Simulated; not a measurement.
# InP monolayer: modes against uniaxial strain along a, the zigzag direction, with the width clamped, part 2 of 3

Aim: how do the optical modes of InP monolayer shift and split under this strain?

DFT PBE, scalar-relativistic, plane waves, PAW; PAW set soft_1.

So far: Starting point; Bringing the structure to rest.

### 3. Tight relaxation

Phonons need small forces and stress, so the relaxation is finished with tight tolerances on 9×9×1 k points.

Input file input.yaml:

```yaml
crystal:
  lattice:
    - [4.2220820333, 0.0, 0.0]
    - [-2.1110410166, 3.6564302977, 0.0]
    - [0.0, 0.0, 24.8]
  atoms:
    - { symbol: In, position: [0.3333333333, 0.6666666667, 0.4131257197] }
    - { symbol: P, position: [0.6666666667, 0.3333333333, 0.3933258932] }
  periodic: [true, true, false]
kpoints:
  mp_grid: { grid: [9, 9, 1] }
hamiltonian:
  xc: pbe
  pseudopotentials: { kind: paw, paw: { folder: soft_1 } }
scf:
  occupations: { method: fixed }
output:
  forces: true
  stress: true
  eigenvalues: true
  write_density: true
  write_potential: true
  elf: true
  volumetric_format: npy
relax:
  adjacent_minimum: "off"
  f_tol: 0.001
  max_steps: 60
  cell: { stress_2d_tol: 0.002 }
```

Started as:

```
$ dft run input.yaml --threads 4 --pin off --max-ram 16384MiB --backend cpu --events-out ev --progress --plain --runs-dir out
```

Numbers of over 12 decimals in the logs are rounded to 6 here.

Log:

```text
[...]
Crystal: 2 atoms, lattice volume = 382.856 Å³
Basis set: ecut = 420 eV, 7445 PW (Γ), exchange–correlation on 60×60×360 points (8 copies of the dense FFT grid, shifted against one another)
Bands: 13, of which v1, the nominal top of the filled ones, is band 9 counted from 1 (8 counted from 0)
Symmetry: 6 space group operations
[...]
k-points: 12 of 81 (time reversal used)
[...]
° read free of the cell's end (the report's vacuum.weakly_bound_levels)
--- Relaxed structure (3 steps of the walk, 3 accepted, 1 SCFs on fresh bases) ---
[...]
cell:  # Å, volume = 382.9284 Å³
    - [4.222480, -2.8870225575283954e-11, 0]
    - [-2.111240, 3.656775, 0]
    - [0, 0, 24.8]
  atoms:
    - { symbol: In, position: [0.333333, 0.666667, 0.413123] }
    - { symbol: P, position: [0.666667, 0.333333, 0.393329] }
[key lines of the parts left out:]
SCF converged after 10 iterations
Free energy (F): -6353.205383 eV
Fermi energy:    -5.152549 eV
P = ½ c Tr σ = 0.0000 N/m
```

Wall time 9 s (4 threads of Arm Neoverse V2, shared host); peak memory 0.59 GiB.

Little changed from the start: no atom moved by 0.005 Å and no cell edge by 0.1 %.

This step gave:

- gap on the k-mesh: 1.036 eV
- area per atom: 7.72 Å²

Valence density in the ac plane at fractional y = 0.333, with atoms of P within 0.2 Å of it. It is the smooth field of the valence electrons, not physical close to the nuclei.

Ten steps, logarithmic in the rise over the least value, from '0' (0.00 e/Å³) to '9' (0.65 e/Å³), each cell a mean:
```
00000000000000
00000000000000
00000000000000
00000000000000
00000000000000
00000000000000
00000000000000
00000000000000
00000000000000
00000000000000
00000000000000
00000000000000
33333333344333
66666778888877
77667899989998
44334567888876
10001122233221
00000000000000
00000000000000
00000000000000
00000000000000
00000000000000
00000000000000
00000000000000
```
Columns run along a (4.2 Å), rows up along c (24.8 Å). Atoms in or near the plane, at fractional coordinates: P at (0.67, 0.39).

Electrostatic potential energy in the ac plane at fractional y = 0.333, with atoms of P within 0.2 Å of it. With pseudopotentials it is smooth inside the atoms' cores, unlike the true potential.

Ten even steps from '_' (-9.8 eV) to '@' (0.5 eV), each cell a mean:
```
@@@@@@@@@@@@@@@@@@@@@@@@@@@@
@@@@@@@@@@@@@@@@@@@@@@@@@@@@
@@@@@@@@@@@@@@@@@@@@@@@@@@@@
@@@@@@@@@@@@@@@@@@@@@@@@@@@@
@@@@@@@@@@@@@@@@@@@@@@@@@@@@
@@@@@@@@@@@@@@@@@@@@@@@@@@@@
@@@@@@@@@@@@@@@@@@@@@@@@@@@@
@@@@@@@@@@@@@@@@@@@@@@@@@@@@
@@@@@@@@@@@@@@@@@@@@@@@@@@@@
@@@@@@@@@@@@@@@@@@@@@@@@@@@@
@@%%%%%%%%@@@@@@@@@@@@@@@@@@
%%%%%%%%%%@@@@@@@@@@@@@@@@@@
%%%%####%%%%@@@@@@@@@@@@@@%%
++==--==++**++==--::----++**
++==--==++==..____________--
%%%%%%%%%%%%##++==--==++**%%
@@@@@@@@@@@@@@@@@@@@@@@@@@@@
@@@@@@@@@@@@@@@@@@@@@@@@@@@@
@@@@@@@@@@@@@@@@@@@@@@@@@@@@
@@@@@@@@@@@@@@@@@@@@@@@@@@@@
@@@@@@@@@@@@@@@@@@@@@@@@@@@@
@@@@@@@@@@@@@@@@@@@@@@@@@@@@
@@@@@@@@@@@@@@@@@@@@@@@@@@@@
@@@@@@@@@@@@@@@@@@@@@@@@@@@@
```
Columns run along a (4.2 Å; values clipped at the 3rd and 97th percentile), rows up along c (24.8 Å). Atoms in or near the plane, at fractional coordinates: P at (0.67, 0.39).

ELF in the ac plane at fractional y = 0.333, with atoms of P within 0.2 Å of it. It is the smooth field of the valence electrons, not physical close to the nuclei.

Values, 24 rows by 14 columns, each cell a mean:
```
0.00 0.00 0.00 0.00 0.00 0.00 0.00 0.00 0.00 0.00 0.00 0.00 0.00 0.00
0.00 0.00 0.00 0.00 0.00 0.00 0.00 0.00 0.00 0.00 0.00 0.00 0.00 0.00
0.00 0.00 0.00 0.00 0.00 0.00 0.00 0.00 0.00 0.00 0.00 0.00 0.00 0.00
0.00 0.00 0.00 0.00 0.00 0.00 0.00 0.00 0.00 0.00 0.00 0.00 0.00 0.00
0.00 0.00 0.00 0.00 0.00 0.00 0.00 0.00 0.00 0.00 0.00 0.00 0.00 0.00
0.00 0.00 0.00 0.00 0.00 0.00 0.00 0.00 0.00 0.00 0.00 0.00 0.00 0.00
0.00 0.00 0.00 0.00 0.00 0.00 0.00 0.00 0.00 0.00 0.00 0.00 0.00 0.00
0.00 0.00 0.00 0.00 0.00 0.00 0.00 0.00 0.00 0.00 0.00 0.00 0.00 0.00
0.00 0.00 0.00 0.00 0.00 0.00 0.00 0.00 0.00 0.00 0.00 0.00 0.00 0.00
0.00 0.00 0.00 0.00 0.00 0.00 0.00 0.00 0.00 0.00 0.00 0.00 0.00 0.00
0.00 0.00 0.00 0.00 0.00 0.00 0.00 0.01 0.01 0.01 0.01 0.01 0.00 0.00
0.03 0.03 0.03 0.03 0.03 0.04 0.05 0.07 0.09 0.10 0.09 0.08 0.06 0.04
0.19 0.17 0.16 0.17 0.18 0.23 0.29 0.36 0.40 0.42 0.41 0.37 0.31 0.25
0.36 0.27 0.25 0.26 0.32 0.49 0.65 0.73 0.72 0.69 0.71 0.73 0.68 0.56
0.43 0.25 0.21 0.23 0.36 0.64 0.79 0.72 0.35 0.14 0.24 0.63 0.81 0.72
0.30 0.13 0.07 0.10 0.24 0.51 0.71 0.84 0.87 0.88 0.88 0.85 0.76 0.59
0.06 0.02 0.01 0.01 0.05 0.15 0.29 0.44 0.52 0.56 0.54 0.47 0.34 0.19
0.00 0.00 0.00 0.00 0.00 0.01 0.03 0.06 0.08 0.09 0.08 0.06 0.04 0.02
0.00 0.00 0.00 0.00 0.00 0.00 0.00 0.00 0.00 0.00 0.00 0.00 0.00 0.00
0.00 0.00 0.00 0.00 0.00 0.00 0.00 0.00 0.00 0.00 0.00 0.00 0.00 0.00
0.00 0.00 0.00 0.00 0.00 0.00 0.00 0.00 0.00 0.00 0.00 0.00 0.00 0.00
0.00 0.00 0.00 0.00 0.00 0.00 0.00 0.00 0.00 0.00 0.00 0.00 0.00 0.00
0.00 0.00 0.00 0.00 0.00 0.00 0.00 0.00 0.00 0.00 0.00 0.00 0.00 0.00
0.00 0.00 0.00 0.00 0.00 0.00 0.00 0.00 0.00 0.00 0.00 0.00 0.00 0.00
```
Columns run along a (4.2 Å), rows up along c (24.8 Å). Atoms in or near the plane, at fractional coordinates: P at (0.67, 0.39).

The largest force component left is 3.5e-4 meV/Å, within the tolerances set.

### 4. Modes at rest

Phonons follow from the second derivative of the energy, found here by linear response.

The modes at rest are the reference of the series.

input.yaml, the sections that differ from step 3:

```yaml
crystal:
  lattice:
    - [4.2224802749, 0.0, 0.0]
    - [-2.1112401374, 3.6567751851, 0.0]
    - [0.0, 0.0, 24.8]
  atoms:
    - { symbol: In, position: [0.3333333333, 0.6666666667, 0.4131227579] }
    - { symbol: P, position: [0.6666666667, 0.3333333333, 0.393328855] }
  periodic: [true, true, false]
output:
  eigenvalues: true
phonons:
  method: dfpt
# kpoints, hamiltonian, scf: as in step 3
# relax: removed
```

Log:

```text
[...]
Crystal: 2 atoms, lattice volume = 382.928 Å³
Basis set: ecut = 420 eV, 7445 PW (Γ), exchange–correlation on 60×60×360 points (8 copies of the dense FFT grid, shifted against one another)
Bands: 13, of which v1, the nominal top of the filled ones, is band 9 counted from 1 (8 counted from 0)
Symmetry: 6 space group operations
k-points: 25 of 81 (irreducible under 2 space group operations, time reversal used)
[...]
SCF iter   1: F=—  HF=-6353.862518 eV  |F-HF|=—  |Δ(HF+E_count)|=         —  Δρ=1.58e-2  dr2=2.50e0  ethr=3.10e-3  ⟨swp⟩=7.4  Hψ=2285  notcnv=0  defer=50
[...]
SCF iter  12: F=-6353.205383 eV  HF=-6353.205383 eV  |F-HF|=9.09e-12  |Δ(HF+E_count)|=  8.91e-11  Δρ=4.95e-8  dr2=3.20e-11  ethr=1.00e-12  ⟨swp⟩=22.0  Hψ=3664  notcnv=0
SCF 1 converged in 12 iterations: F = -6353.205383 eV  dr2 = 3.20e-11
[...]
DFPT response loops at Γ: preconditioner auto → none (the input reference at scf.mixing.eps_inf says where Resta's filter doesn't serve); β = 0.50; Broyden in place of MSR1
SCF converged after 12 iterations
Free energy (F): -6353.205383 eV
[...]
Internal energy: -6353.205383 eV  (E = F + TS)
E sigma→0 (E₀):  -6353.205383 eV
Fermi energy:    -5.152551 eV
[...]
--- Band table (eV; the first three rows and the last of 25) ---
  k-point 0: bands = [... 5 lower, -15.2166, -7.0977, -5.3696, -5.3696, -4.1164, -1.6056, -0.2140, -0.2140]
  k-point 1: bands = [... 5 lower, -15.1134, -7.1756, -6.2158, -5.5687, -3.3023, -1.4916 (-1.4918°), -0.3899, -0.0766]
  k-point 2: bands = [... 5 lower, -14.8172, -8.1483, -6.3760, -5.9956, -2.7403, -1.5258 (-1.5257°), -0.1613, 0.2576]
  k-point 24: bands = [... 5 lower, -14.1606, -9.6532, -7.2688, -5.6880, -2.5705, -0.7013 (-0.7013°), -0.0001, 0.8652]
  ° read free of the cell's end (the report's vacuum.weakly_bound_levels)
--- Phonons (Γ-DFPT): 4 representative perturbations + reference, on 25 of 81 k-points (Σ response iterations 16) ---
  k mesh reduced under 2 symmetry operations, with k and −k counted as one. Each operation leaves every solved perturbation unchanged. A smaller set is not used because it would not reduce the number of displacements times k-points to solve
  ASR residual: 8.839e-5 → 0.000e0 eV/Å²; symmetrization residual: 1.067e-5 eV/Å²
  ASR residual per site (eV/Å²): 5.59e-6 8.84e-5
  Γ frequencies (cm⁻¹): 0.00 0.00 0.00 129.86 333.47 333.47
  non-analytic LO–TO correction: not included (Born effective charges unavailable; polar crystals: no LO–TO splitting at Γ)
```

Run time: 16 s. Hardware: 4 threads; peak memory 0.98 GiB.

The column dr2 measures how far the density is from self-consistency, as an energy; F and HF (Harris–Foulkes) agree once it is small.

This step gave:

```
sum-rule residual before enforcement                    : 8.84e-5 eV/Å²
point group                                             : 3m
highest optical mode at the zone centre (no LO-TO term) : 333.5 cm⁻¹
lowest optical zone-centre mode                         : 129.9 cm⁻¹
```

Without the LO-TO term. Patterns of degenerate modes are one choice out of their space. Modes at Γ, with each element's share of the kinetic energy:

```tsv
mode	frequency (cm⁻¹)	symmetry	In %	P %
1	0.0	acoustic	79	21
2	0.0	acoustic	79	21
3	0.0	acoustic	79	21
4	129.9	A1	21	79
5	333.5	E	21	79
6	333.5	E	21	79
```

Displacements in mode 4 (129.9 cm⁻¹), the largest set to 1:
```
In1  0.00  0.00 -0.27
P2   0.00  0.00  1.00
```

Displacements in mode 5 (333.5 cm⁻¹), the largest set to 1:
```
In1  0.00 -0.27  0.00
P2   0.00  1.00  0.00
```

Before it was imposed, the acoustic sum rule was missed by 8.8e-5 eV/Å². Small misses are needed for a sound result but don't prove that mesh and cutoff are converged. The lowest optical mode is real, 130 cm⁻¹.

### 5. Relaxation of a member: uniaxial strain of +5 % along a, the zigzag direction, with the width clamped

The cell takes a uniaxial strain of +5 % along a, the zigzag direction, with the width clamped. The cell is held, and the atoms relax in it.

input.yaml, the sections that differ from step 4:

```yaml
crystal:
  lattice:
    - [4.4336042885, 0.0, 0.0]
    - [-2.2168021443, 3.6567751851, 0.0]
    - [0.0, 0.0, 24.8]
  atoms:
    - { symbol: In, position: [0.3310224906, 0.6620449812, 0.4119559696] }
    - { symbol: P, position: [0.6689775094, 0.3379550188, 0.3944956433] }
  periodic: [true, true, false]
scf:
  occupations: { method: gaussian, width: 0.02 }
output:
  forces: true
  stress: true
  eigenvalues: true
relax:
  adjacent_minimum: "off"
  f_tol: 0.001
  max_steps: 60
# kpoints, hamiltonian: as in step 4
# phonons: removed
```

Log:

```text
[...]
--- Relaxed structure (3 steps of the walk, 3 accepted, 0 SCFs on fresh bases) ---
  F+E_penalty+E_count = -6353.15190104 eV   max|allowed force component| = 8.475e-4 eV/Å
  cell:  # Å, volume = 402.0748 Å³
    - [4.4336042885, 3.0310921584162424e-11, 0.0]
    - [-2.216802144275, 3.656775, 0.0]
    - [0.0, 0.0, 24.8]
  atoms:
    - { symbol: In, position: [0.330523, 0.661045, 0.411746] }
    - { symbol: P, position: [0.669477, 0.338955, 0.394706] }
[key lines of the parts left out:]
SCF converged after 6 iterations
Free energy (F): -6353.151901 eV
Fermi energy:    -4.899689 eV
P = ½ c Tr σ = -1.4937 N/m
```

Wall time 12 s (4 threads); peak memory 0.66 GiB; 46 s of CPU time.

Relaxation path:

```tsv
step	energy less that of the first step (eV)	largest force component (eV/Å)
1	0.0000	0.0616
2	-0.0003	0.0040
3	-0.0003	0.0008
```

Forces are held to the 2 operations that the run works with; a distortion that breaks them can't arise in this run.

The relaxed structure:

```xyz
2
Lattice="4.4336 0.0000 0.0000 -2.2168 3.6568 0.0000 0.0000 0.0000 24.8000" Properties=species:S:1:pos:R:3
In    0.0000    2.4173   10.2113
P     2.2168    1.2395    9.7887
```

Numbers from this step:

* gap on the k-mesh: 0.4646 eV
* area per atom: 8.106 Å²

The largest force component left is 0.85 meV/Å.

### 6. Zone-centre modes of the member: uniaxial strain of +5 % along a, the zigzag direction, with the width clamped

The zone-centre modes follow for uniaxial strain of +5 % along a, the zigzag direction, with the width clamped.

input.yaml, the sections that differ from step 5:

```yaml
crystal:
  lattice:
    - [4.4336042885, 0.0, 0.0]
    - [-2.2168021443, 3.6567751851, 0.0]
    - [0.0, 0.0, 24.8]
  atoms:
    - { symbol: In, position: [0.3305225689, 0.6610451378, 0.4117456426] }
    - { symbol: P, position: [0.6694774311, 0.3389548622, 0.3947059703] }
  periodic: [true, true, false]
scf:
  occupations: { method: fixed }
output:
  eigenvalues: true
phonons:
  method: dfpt
# kpoints, hamiltonian: as in step 5
# relax: removed
```

Log:

```text
zone centre: on kpoints.mp_grid the ground state, and the responses unless they are solved on pairs of k-points, stand on 25 of the mesh's 81 k-points, reduced under 2 symmetry operations, with k and −k counted as one. Each operation leaves every solved displacement unchanged or reverses it
[...]
Crystal: 2 atoms, lattice volume = 402.075 Å³
Basis set: ecut = 420 eV, 7873 PW (Γ), exchange–correlation on 60×60×360 points (8 copies of the dense FFT grid, shifted against one another)
Bands: 13, of which v1, the nominal top of the filled ones, is band 9 counted from 1 (8 counted from 0)
Symmetry: 2 space group operations
k-points: 25 of 81 (time reversal used)
[...]
SCF iter   1: F=—  HF=-6353.784769 eV  |F-HF|=—  |Δ(HF+E_count)|=         —  Δρ=1.52e-2  dr2=2.41e0  ethr=3.10e-3  ⟨swp⟩=6.8  Hψ=2218  notcnv=0  defer=50
[...]
SCF iter  11: F=-6353.151901 eV  HF=-6353.151901 eV  |F-HF|=2.00e-11  |Δ(HF+E_count)|=  3.09e-11  Δρ=3.96e-8  dr2=8.07e-12  ethr=1.00e-12  ⟨swp⟩=23.0  Hψ=3731  notcnv=0
SCF 1 converged in 11 iterations: F = -6353.151901 eV  dr2 = 8.07e-12
[...]
SCF converged after 11 iterations
Free energy (F): -6353.151901 eV
[...]
Internal energy: -6353.151901 eV  (E = F + TS)
E sigma→0 (E₀):  -6353.151901 eV
Fermi energy:    -5.132277 eV
[...]
--- Band table (eV; the first three rows and the last of 25) ---
  k-point 0: bands = [... 5 lower, -15.0840, -6.9498, -5.7022, -5.4140, -4.6677, -1.5078 (-1.5080°), -0.5347, -0.3330]
  k-point 1: bands = [... 5 lower, -14.9840, -7.1044, -6.2241, -5.8953, -3.7972, -1.4480 (-1.4481°), -0.5253, -0.1385]
  k-point 2: bands = [... 5 lower, -14.6980, -8.1474, -6.3100, -6.2436, -3.2633, -1.5428 (-1.5428°), -0.2674, 0.1719]
  k-point 24: bands = [... 5 lower, -14.1900, -9.6958, -7.2187, -5.6487, -2.5862, -0.9578, -0.0078, 0.8009]
  ° read free of the cell's end (the report's vacuum.weakly_bound_levels)
[...]
ASR residual: 7.119e-5 → 0.000e0 eV/Å²; symmetrization residual: 1.872e-5 eV/Å²
  ASR residual per site (eV/Å²): 7.12e-5 5.23e-5
  Γ frequencies (cm⁻¹): 0.00 0.00 0.00 115.75 298.89 309.53
[...]
```

Wall time 23 s (4 threads); peak memory 1 GiB; 86 s of CPU time.

Numbers from this step:

- sum-rule residual before enforcement: 7.12e-5 eV/Å²
- point group: m
- highest optical mode at the zone centre (no LO-TO term): 309.5 cm⁻¹
- lowest optical zone-centre mode: 115.8 cm⁻¹

Without the LO-TO term. Patterns of degenerate modes are one choice out of their space. The modes at Γ (shares of kinetic energy by element, %):

```tsv
mode	frequency (cm⁻¹)	symmetry	In %	P %
1	0.0	acoustic	79	21
2	0.0	acoustic	79	21
3	0.0	acoustic	79	21
4	115.8	A'	21	79
5	298.9	A''	21	79
6	309.5	A'	21	79
```

The lowest optical mode is real, 116 cm⁻¹, and the highest lies at 309.5 cm⁻¹.

For the highest optical mode at the zone centre (no LO-TO term), step 4 gave 333 cm⁻¹; this run, with strain 5 %, gives 310 cm⁻¹ (-7 %).

(Continued in part 3 of 3.)

[Logs are printed without paths, hosts, clocks, repeated set-up lines and the standing remarks that a program may print on its own settings, such as how far it seeks lower states.]

[Hosts, paths, dates, database ids (printed as entryN), source tags and the programs' standing remarks are cut or masked in the printed files.]
